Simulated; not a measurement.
**Quasiparticle gap of As (buckled honeycomb monolayer)**

How far does one-shot GW move the PBEsol gap of As (buckled honeycomb monolayer)?

Calculated with an electronic-structure code; PBEsol, then G0W0 on it, plane waves, PAW.

Most raw output is cut from this account.

## 1. Starting point

The cell holds 2 atoms: 2 As. Its edges and angles: a = 3.448 Å, b = 3.448 Å, c = 29.800 Å, α = 90.0°, β = 90.0°, γ = 120.0°. Vacuum lies along c.

The start is a generated structure, not a measured one. The Coulomb interaction is cut off across the vacuum.

## 2. Relaxing the structure

A relaxation at this level of theory: leftover forces would pass straight into the levels.

This step: DFT, PBEsol, plane waves, PAW; PAW set soft_1.

input.yaml

```yaml
crystal:
  lattice:
    - [3.4478941, 0.0, 0.0]
    - [-1.72394705, 2.9859638802, 0.0]
    - [0.0, 0.0, 29.8]
  atoms:
    - { symbol: As, position: [0.3333333333, 0.6666666667, 0.4780566795] }
    - { symbol: As, position: [0.6666666667, 0.3333333333, 0.5219433205] }
  periodic: [true, true, false]
kpoints:
  mp_grid: { grid: [9, 9, 1] }
hamiltonian:
  xc: pbesol
  pseudopotentials: { kind: paw, paw: { folder: soft_1 }, xc_functional: pbe }
scf:
  occupations: { method: fermi_dirac, width: 0.02 }
relax:
  f_tol: 0.01
  max_steps: 100
  cell: {}
```

On the command line:

```sh
dft run input.yaml --threads 4 --pin off --max-ram 17510MiB --backend cpu --events-out ev --progress --plain --runs-dir out
```

The job ended after 5.6 s (4 threads of Arm Neoverse V1, shared host; peak memory 0.55 GiB).

The steps of the relaxation:

| step | energy less that of the first step (eV) | largest force component (eV/Å) | volume (Å³) |
| --- | --- | --- | --- |
| 1 | 0.0000 | 1.6471 | 306.80 |
| 2 | -0.0957 | 0.4774 | 311.10 |
| 3 | -0.1220 | 0.0286 | 320.33 |
| 4 | -0.1236 | 0.0146 | 323.70 |
| 5 | -0.1236 | 0.0001 | 324.20 |
| 6* | -0.1242 | 0.0002 | 324.20 |

Relaxation steps marked * repeat the geometry before them on a plane-wave basis chosen anew for their cell, so energy and pressure can jump there.

Forces are held to the 12 operations that the run works with; a distortion that breaks them can't arise in this run.

| cell as run | before | after | change |
| --- | --- | --- | --- |
| a (Å) | 3.448 | 3.544 | +2.8 % |
| b (Å) | 3.448 | 3.544 | +2.8 % |

The atoms that moved most (Å, along periodic axes as changes of fractional coordinates times the final cell, across vacuum about the mean position):

| atom | dx | dy | dz | length |
| --- | --- | --- | --- | --- |
| As1 | 0.000 | 0.000 | -0.041 | 0.041 |
| As2 | 0.000 | 0.000 | 0.041 | 0.041 |

Final coordinates:

```cif
data_structure
_symmetry_space_group_name_H-M 'P 1'
_symmetry_Int_Tables_number 1
_cell_length_a 3.5443
_cell_length_b 3.5443
_cell_length_c 29.8000
_cell_angle_alpha 90.000
_cell_angle_beta 90.000
_cell_angle_gamma 120.000
_cell_volume 324.20
loop_
_atom_site_label
_atom_site_type_symbol
_atom_site_fract_x
_atom_site_fract_y
_atom_site_fract_z
_atom_site_occupancy
As1 As 0.33333 0.66667 0.47669 1
As2 As 0.66667 0.33333 0.52331 1
```

## 3. Bands along the symmetry lines

The cheap functional maps the bands first; the places of the edges decide which points the dearer methods must see.

The cell differs from the one that the last finished run ended in (c 29.800 → 26.000 Å).

input.yaml

```yaml
crystal:
  lattice:
    - [3.5443329079, 0.0, 0.0]
    - [-1.7721664539, 3.0694823377, 0.0]
    - [0.0, 0.0, 26.0]
  atoms:
    - { symbol: As, position: [0.3333333333, 0.6666666667, 0.4732851741] }
    - { symbol: As, position: [0.6666666667, 0.3333333333, 0.5267148259] }
  periodic: [true, true, false]
kpoints:
  mp_grid: { grid: [6, 6, 1] }
  band_path:
    path:
      - [0, 0, 0]
      - [0.5, 0, 0]
      - [0.3333333333333, 0.3333333333333, 0]
      - [0, 0, 0]
    npoints: 10
hamiltonian:
  xc: pbesol
  pseudopotentials: { kind: paw, paw: { folder: soft_1 }, xc_functional: pbe }
scf:
  occupations: { method: fermi_dirac, width: 0.02 }
  n_extra_bands: 4
output:
  eigenvalues: true
  forces: true
  stress: true
  write_density: true
  write_potential: true
  elf: true
  volumetric_format: npy
```

Wall time 2.1 s (4 threads); peak memory 0.49 GiB.

This step gave:

* filled bands: 15
* gap: 1.476 eV
* valence top at: Γ
* conduction bottom at: k = (0.300, 0.000, 0.000)
* least direct gap: 2.082 eV
* cell height: 26.00 Å
* thickness between outer atoms: 1.389 Å
* ionisation potential (top face): 5.284 eV
* electron affinity (top face): 3.808 eV

The gap is indirect, with the least direct gap 0.61 eV higher.

The electronic bands at the labelled points (eV, zero at the top of the highest nominally filled band):

| point | band 12 | band 13 | band 14 | band 15 | band 16 | band 17 | band 18 | band 19 |
| --- | --- | --- | --- | --- | --- | --- | --- | --- |
| Γ | -7.37 | -0.77 | 0.00 | 0.00 | 2.08 | 3.54 | 3.54 | 4.82 |
| halfway | -7.46 | -3.47 | -1.23 | -0.57 | 1.63 | 4.33 | 4.50 | 5.66 |
| M | -9.30 | -3.64 | -2.00 | -1.77 | 1.87 | 2.99 | 4.55 | 6.14 |
| halfway | -9.42 | -4.02 | -2.66 | -1.75 | 2.50 | 3.67 | 4.12 | 6.70 |
| K | -10.12 | -4.69 | -2.17 | -2.17 | 1.78 | 4.55 | 4.55 | 8.05 |
| halfway | -7.61 | -3.48 | -2.43 | -0.54 | 2.72 | 3.49 | 4.81 | 6.08 |
| Γ | -7.37 | -0.77 | 0.00 | 0.00 | 2.08 | 3.54 | 3.54 | 4.82 |

Valence density in the ca plane at fractional y = 0.333, with atoms of As within 0.2 Å of it. It is the smooth field of the valence electrons, not physical close to the nuclei.

Ten steps, logarithmic in the rise over the least value, from '0' (0 e/Å³) to '9' (32 e/Å³), each cell a mean:
```
00000000000000000000000000011222100000000000
00000000000000000000000000012465310000000000
00000000000000000000000000012799410000000000
00000000000000000000000000012688410000000000
00000000000000000000000000011233210000000000
00000000000000000000000000111111100000000000
00000000000000000000000001111100000000000000
00000000000000000000000001111100000000000000
00000000000000000000000001111111000000000000
```
Columns run along c (16.0 Å, from fractional 0.10 to 0.72 of the cell), rows up along a (3.5 Å). Atoms in or near the plane, at fractional coordinates: As at (0.53, 0.67).

ELF in the ca plane at fractional y = 0.333, with atoms of As within 0.2 Å of it. It is the smooth field of the valence electrons, not physical close to the nuclei.

Ten even steps from '0' (0.00) to '9' (0.90), each cell a mean:
```
00000000000000000000001234456667887531000000
00000000000000000000000001245535899863100000
00000000000000000000000000244212799974100000
00000000000000000000000001245313799974100000
00000000000000000000000112356656899752000000
00000000000000000000002355566666765310000000
00000000000000000000024677665532210000000000
00000000000000000000125777655421100000000000
00000000000000000000013566666655442100000000
```
Columns run along c (16.0 Å, from fractional 0.10 to 0.72 of the cell), rows up along a (3.5 Å). Atoms in or near the plane, at fractional coordinates: As at (0.53, 0.67).

## 4. One-shot GW

Now the one-shot GW correction: screening in the RPA, then the self-energy of the levels asked for. This step takes PAW set soft_1 files.

This step: G0W0 on PBEsol, plane waves, PAW; PAW set soft_1.

input.yaml, the sections that differ from step 3:

```yaml
kpoints:
  mp_grid: { grid: [6, 6, 1] }
scf:
  occupations: { method: fixed }
  convergence: { dr2_threshold: 1.0e-10 }
gw:
  n_empty_bands: 548
  ecut_chi: 90.0
  qp_bands: [v2, c2]
  qp_kpoints: band_edges
  screening: { model: contour_deformation }
# crystal, hamiltonian: as in step 3
# output: removed
```

It took 3.6 min on 4 threads; peak memory 3.1 GiB.

Numbers from this step:

| Quantity | Value |
| --- | --- |
| bands summed | 563 |
| plane waves in the screening matrix | 551 |
| q-points in the mesh | 36 |
| G0W0 gap on the mesh | 2.397 eV |
| k of the valence top | 0, 0, 0 |
| k of the conduction bottom | 0, 0.3333, 0 |
| starting gap on the mesh | 1.480 eV |
| Z at the valence top | 0.7331 |
| Z at the conduction bottom | 0.7438 |
| least direct G0W0 gap on the computed points | 3.221 eV |

The gap on the mesh goes from 1.48 eV to 2.40 eV, a correction of +0.92 eV. Between the two edge states, bare exchange in place of the xc potential would open the gap by 4.84 eV, and correlation takes back 3.93 eV.

Limits: finite bands, cutoff and mesh; coarse mesh for a sheet; no spin-orbit coupling. v1 is the top filled band, c1 the lowest empty one. The levels before and after the correction (eV, zero at the valence-band top of each column):

|  | conduction bottom | valence top |
| --- | --- | --- |
| Kohn-Sham | 1.48 | 0.00 |
| G0W0 | 2.40 | 0.00 |

|  | level | occupation | energy (eV) |
| --- | --- | --- | --- |
| Kohn-Sham | Γ v2-v1 | 2 | 0.000 |
| Kohn-Sham | Γ c1 | 0 | 2.082 |
| Kohn-Sham | Γ c2 | 0 | 3.540 |
| Kohn-Sham | (0 0.333 0) v2 | 2 | -1.645 |
| Kohn-Sham | (0 0.333 0) v1 | 2 | -0.892 |
| Kohn-Sham | (0 0.333 0) c1 | 0 | 1.480 |
| Kohn-Sham | (0 0.333 0) c2 | 0 | 3.755 |
| G0W0 | Γ v2-v1 | 2 | 0.000 |
| G0W0 | Γ c1 | 0 | 3.221 |
| G0W0 | Γ c2 | 0 | 4.599 |
| G0W0 | (0 0.333 0) v2 | 2 | -1.704 |
| G0W0 | (0 0.333 0) v1 | 2 | -0.996 |
| G0W0 | (0 0.333 0) c1 | 0 | 2.397 |
| G0W0 | (0 0.333 0) c2 | 0 | 4.677 |

The parts of the quasiparticle energy at the two band edges (eV; QP = start + Σx + Σc − Vxc):

| run | edge | start | Σx | Σc | Vxc | Z | QP |
| --- | --- | --- | --- | --- | --- | --- | --- |
| G0W0 | valence top | -5.28 | -16.46 | 0.74 | -15.22 | 0.73 | -5.78 |
| G0W0 | conduction bottom | -3.80 | -8.30 | -3.19 | -11.91 | 0.74 | -3.39 |

## 5. What spin-orbit coupling does to the gap

The many-body steps leave out spin-orbit coupling, so its effect is taken from a two-component run, with twice the bands.

This step: DFT, PBEsol with spin-orbit coupling, plane waves, PAW; PAW set soft_1.

input.yaml

```yaml
crystal:
  lattice:
    - [3.5443329079, 0.0, 0.0]
    - [-1.7721664539, 3.0694823377, 0.0]
    - [0.0, 0.0, 26.0]
  atoms:
    - { symbol: As, position: [0.3333333333, 0.6666666667, 0.4732851741] }
    - { symbol: As, position: [0.6666666667, 0.3333333333, 0.5267148259] }
  periodic: [true, true, false]
kpoints:
  mp_grid: { grid: [9, 9, 1] }
  band_path:
    path:
      - [0, 0, 0]
      - [0.5, 0, 0]
      - [0.3333333333333, 0.3333333333333, 0]
      - [0, 0, 0]
    npoints: 10
hamiltonian:
  xc: pbesol
  pseudopotentials: { kind: paw_fr, paw: { folder: soft_1 }, xc_functional: pbe }
scf:
  occupations: { method: fixed }
  n_extra_bands: 8
magnetization:
  noncollinear: true
  spin_orbit: true
output:
  eigenvalues: true
  forces: true
  stress: true
```

Wall time 20 s (4 threads); peak memory 1.1 GiB.

Numbers from this step:

* filled bands: 30
* gap: 1.351 eV
* valence top at: Γ
* conduction bottom at: k = (0.300, 0.000, 0.000)
* least direct gap: 1.949 eV
* cell height: 26.00 Å
* thickness between outer atoms: 1.389 Å
* ionisation potential (top face): 5.173 eV
* electron affinity (top face): 3.822 eV

The gap stands −0.12 eV against PBEsol.

With spin-orbit coupling the PBEsol gap goes from 1.476 eV to 1.351 eV, a change of −0.125 eV, read at the same corners and edge points and on the mesh. Added to the G0W0 gap, 2.393 eV (2.397 eV on the mesh, less 0.004 eV for edges off it), it gives 2.268 eV.

## 6. Summary of results

* PBEsol gap: 1.48 eV, indirect
* G0W0 gap on the mesh: 2.40 eV, from k = Γ to k = (0.000, 0.333, 0.000)
* with the spin-orbit change: 2.27 eV
* GW settings: 6×6×1 mesh, 548 empty bands, screening to 90 eV, PAW set soft_1 files
* known limits: not at the basis limit; coarse mesh for a sheet

What this shows: G0W0 changes the gap by +0.92 eV, from 1.48 eV to 2.40 eV on the mesh: the valence edge shifts by −0.50 eV and the conduction edge by +0.42 eV on the run's own scale; in a sheet such absolute shifts are far from their band limit. Z is 0.73 and 0.74 at the edges, as usual for well-defined quasiparticles. The GW step took 3.6 min, about 104 times the 2.1 s of the PBEsol step. The run is at finite bands, cutoff and mesh; with a second rung (563 bands and 90 eV gave 2.40 eV, 1022 bands and 135 eV 2.45 eV), a line in one over the bands estimates the limit at 2.52 eV on this mesh. The mesh in the plane is coarse for a sheet; gap and any exciton binding can still move on denser ones.

[Paths, hosts, dates, memory and timing lines, banners, echoed tables and standing remarks are left out of the program output.]

[Logs are printed without paths, hosts, clocks, repeated set-up lines and the standing remarks that a program may print on its own settings, such as how far it seeks lower states.]

[Runs of the session that timed out or met a known fault of the program may be left out.]

[Cells called generated may have been cut or substituted from an entry of the Crystallography Open Database or the Materials Project.]

[Hosts, paths, dates, database ids (printed as entryN), source tags and the programs' standing remarks are cut or masked in the printed files.]
